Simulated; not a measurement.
# What other settings do to the phonons of CdInI3 (model cell, started as cubic perovskite with Cd in the octahedra)

Wanted: the effect of changed and faulty phonon settings on CdInI3 (model cell, started as cubic perovskite with Cd in the octahedra).

Calculated with an electronic-structure code; DFT PBEsol, scalar-relativistic, plane waves, PAW; PAW set soft_1.

Most raw output is cut from this account.

The structure was built from a prototype and need not be the compound's stable phase.

## 1. The structure

It takes space group Pm-3m (No. 221, cubic). The conventional cell has a = 5.778 Å, b = 5.778 Å, c = 5.778 Å, α = 90.00°, β = 90.00°, γ = 90.00°. Nearest to In lie 12 I at 4.09 Å. Nearest to Cd lie 6 I at 2.89 Å. I has 2 Cd at 2.89 Å nearest. Farther neighbours and most contacts between anions are not listed.

Coordinates:

```cif
data_structure
_symmetry_space_group_name_H-M 'P 1'
_symmetry_Int_Tables_number 1
_cell_length_a 5.7776
_cell_length_b 5.7776
_cell_length_c 5.7776
_cell_angle_alpha 90.000
_cell_angle_beta 90.000
_cell_angle_gamma 90.000
_cell_volume 192.86
loop_
_atom_site_label
_atom_site_type_symbol
_atom_site_fract_x
_atom_site_fract_y
_atom_site_fract_z
_atom_site_occupancy
In1 In 0.00000 0.00000 0.00000 1
Cd2 Cd 0.50000 0.50000 0.50000 1
I3 I 0.50000 0.50000 0.00000 1
I4 I 0.50000 0.00000 0.50000 1
I5 I 0.00000 0.50000 0.50000 1
```

## 2. Modes at Γ

The cell comes from relaxations at this level that are not shown. The zone centre comes first: it holds the modes that light can see, as far as symmetry allows. No field response is asked, since the mesh shows no gap.

Contents of input.yaml:

```yaml
crystal:
  lattice:
    - [5.777575321, 0.0, 0.0]
    - [0.0, 5.777575321, 0.0]
    - [0.0, 0.0, 5.777575321]
  atoms:
    - { symbol: In, position: [0.0, 0.0, 0.0] }
    - { symbol: Cd, position: [0.5, 0.5, 0.5] }
    - { symbol: I, position: [0.5, 0.5, 0.0] }
    - { symbol: I, position: [0.5, 0.0, 0.5] }
    - { symbol: I, position: [0.0, 0.5, 0.5] }
kpoints:
  mp_grid: { grid: [6, 6, 6] }
hamiltonian:
  xc: pbesol
  pseudopotentials: { kind: paw, paw: { folder: soft_1 }, xc_functional: pbe }
scf:
  occupations: { method: methfessel_paxton, width: 0.2 }
output:
  eigenvalues: true
phonons:
  method: dfpt
```

Launch:

```console
$ dft run input.yaml --threads 4 --pin off --max-ram 16384MiB --backend cpu --events-out ev --progress --plain --runs-dir out
```

The job ended after 86 s (4 threads of Arm Neoverse V1, shared host; peak memory 2 GiB).

This step gave:

| Quantity | Value |
| --- | --- |
| volume per atom | 38.57 Å³ |
| gap on the k-mesh | 0 eV |
| sum-rule residual before enforcement | 1.01e-4 eV/Å² |
| point group | m-3m |
| highest optical mode at the zone centre (no LO-TO term) | 140.4 cm⁻¹ |
| lowest optical zone-centre mode | -51.03 cm⁻¹ |

Patterns of degenerate modes are one choice out of their space. The modes at Γ (shares of kinetic energy by element, %) (negative means imaginary):

```csv
mode,frequency (cm⁻¹),symmetry,In %,Cd %,I %
1,-51.0,T1u,69,0,31
2,-51.0,T1u,69,0,31
3,-51.0,T1u,69,0,31
4,-11.8,T2u,0,0,100
5,-11.8,T2u,0,0,100
6,-11.8,T2u,0,0,100
7,0.0,acoustic,19,18,63
8,0.0,acoustic,19,18,63
9,0.0,acoustic,19,18,63
10,18.9,T1u,12,48,39
11,18.9,T1u,12,48,39
12,18.9,T1u,12,48,39
13,140.4,T1u,0,33,67
14,140.4,T1u,0,33,67
15,140.4,T1u,0,33,67
```

Displacements in mode 2 (-51.0 cm⁻¹), the largest set to 1:
```
In1 -0.03  1.00  0.67
Cd2  0.00  0.07  0.05
I3   0.01 -0.45 -0.05
I4   0.01 -0.08 -0.30
I5   0.00 -0.45 -0.30
```

Displacements in mode 10 (18.9 cm⁻¹), the largest set to 1:
```
In1 -0.04  0.06 -0.50
Cd2  0.09 -0.12  1.00
I3  -0.04  0.06  0.52
I4  -0.04 -0.06 -0.48
I5   0.04  0.06 -0.48
```

Before it was imposed, the acoustic sum rule was missed by 1.0e-4 eV/Å². Small misses are needed for a sound result but don't prove that mesh and cutoff are converged. The lowest optical mode is imaginary, 51.0i cm⁻¹, so the energy falls along it.

## 3. The dispersion

Stability and thermal properties need the whole zone. Linear response on a 2×2×2 q mesh gives force constants as far as a supercell of that size would.

Edit input.yaml of step 2 so:

```diff
@@ -22 +22,8 @@
   method: dfpt
+  qmesh: [2, 2, 2]
+  temperatures: { t_max: 1000, t_step: 50 }
+  qpath:
+    path:
+      - [[0.0, 0.0, 0.0], [0.0, 0.5, 0.0], [0.5, 0.5, 0.0], [0.0, 0.0, 0.0], [0.5, 0.5, 0.5], [0.0, 0.5, 0.0]]
+      - [[0.5, 0.5, 0.5], [0.5, 0.5, 0.0]]
+    npoints: 10
```

It took 7 min on 4 threads; peak memory 1.8 GiB.

Numbers from this step:

```yaml
sum_rule_residual_before_enforcement: 1.20e-4 eV/Å²
lowest_frequency_on_the_path: -51.03 cm⁻¹
highest_frequency_on_the_path_or_at_a_solved_wavevector: 150.9 cm⁻¹
lowest_mode_on_the_q_mesh_acoustic_modes_at_gamma_apart: -51.03 cm⁻¹
```

Frequencies (cm⁻¹) solved at each irreducible wavevector; negative means imaginary. Frequencies by wavevector, by row:

```csv
q in reciprocal lattice units,star,mode 1,mode 2,mode 3,mode 4,mode 13,mode 14,mode 15
0 0 0,1,-51,-51,-51,-11.8,140.4,140.4,140.4
0 0 -0.5,3,-44.6,-44.6,-15.9,-15.9,122.4,140.8,140.8
0 -0.5 -0.5,3,-45.6,-45.6,-45,-36,114,137.4,141.2
-0.5 -0.5 -0.5,1,-48.6,-48.6,-48.6,-44.3,117.4,117.4,148.1
```

Symmetry leaves 4 wavevectors to solve. The lowest mode among them, the acoustic zeros apart, lies at Γ and is imaginary, 51.0i cm⁻¹, so the energy falls along it.

## 4. Test: a smaller cell

The change under test: a smaller cell. A smaller cell should stiffen most modes. Against the base run the input also has a cap on SCF iterations.

Edit input.yaml of step 3 so:

```diff
@@ -2,5 +2,5 @@
   lattice:
-    - [5.777575321, 0.0, 0.0]
-    - [0.0, 5.777575321, 0.0]
-    - [0.0, 0.0, 5.777575321]
+    - [5.488696555, 0.0, 0.0]
+    - [0.0, 5.488696555, 0.0]
+    - [0.0, 0.0, 5.488696555]
   atoms:
@@ -18,2 +18,3 @@
   occupations: { method: methfessel_paxton, width: 0.2 }
+  max_iter: 70
 output:
```

The job ended after 5.7 min (4 threads; peak memory 1.7 GiB).

The run was cut off at the time limit after its SCF cycle had converged; no result of it is taken.

The program's message: “Warning:”

The fault put into the input: a cell 5 % too short on each side.

## 5. Test: first element's mass doubled

The change under test: first element's mass doubled. Force constants stay, and frequencies scale with the masses.

Edit input.yaml of step 4 so:

```diff
@@ -2,5 +2,5 @@
   lattice:
-    - [5.488696555, 0.0, 0.0]
-    - [0.0, 5.488696555, 0.0]
-    - [0.0, 0.0, 5.488696555]
+    - [5.777575321, 0.0, 0.0]
+    - [0.0, 5.777575321, 0.0]
+    - [0.0, 0.0, 5.777575321]
   atoms:
@@ -18,3 +18,2 @@
   occupations: { method: methfessel_paxton, width: 0.2 }
-  max_iter: 70
 output:
@@ -30 +29,2 @@
     npoints: 10
+  masses: [{ species: In, mass: 229.636 }]
```

Wall time 5.7 min (4 threads); peak memory 1.9 GiB.

The run was cut off at the time limit after its SCF cycle had converged; no result of it is taken.

The program's message: “Warning:”

## 6. Results

| Property | Result |
| --- | --- |
| highest optical mode at the zone centre (no LO-TO term), base | 140 cm⁻¹ |
| lowest optical zone-centre mode, base | -51.0 cm⁻¹ |

**Reading.** With a smaller cell the run was stopped at its time limit after 339 s, which says nothing on the setting. With first element's mass doubled the run was stopped at its time limit after 339 s, which says nothing on the setting. The base run itself has imaginary modes: it ran to its end, but the structure is not a minimum. With no gap, or one that is small against the smearing, the frequencies hang on the k mesh and the smearing, most of all near Kohn anomalies. A semilocal functional can close a gap that the real compound would have, so the metallic treatment may be an artefact of the level. Spin-orbit coupling is left out, which can matter for the heavy elements here. The PAW files were made for PBE and serve the other functionals too. The starting cell was built on a prototype and not taken from a measurement, so the phase need not exist. These are harmonic frequencies at zero temperature: anharmonic shifts, linewidths and thermal expansion are left out.

[Logs are printed without paths, hosts, clocks, repeated set-up lines and the standing remarks that a program may print on its own settings, such as how far it seeks lower states.]

[Hosts, paths, dates, database ids (printed as entryN), source tags and the programs' standing remarks are cut or masked in the printed files.]
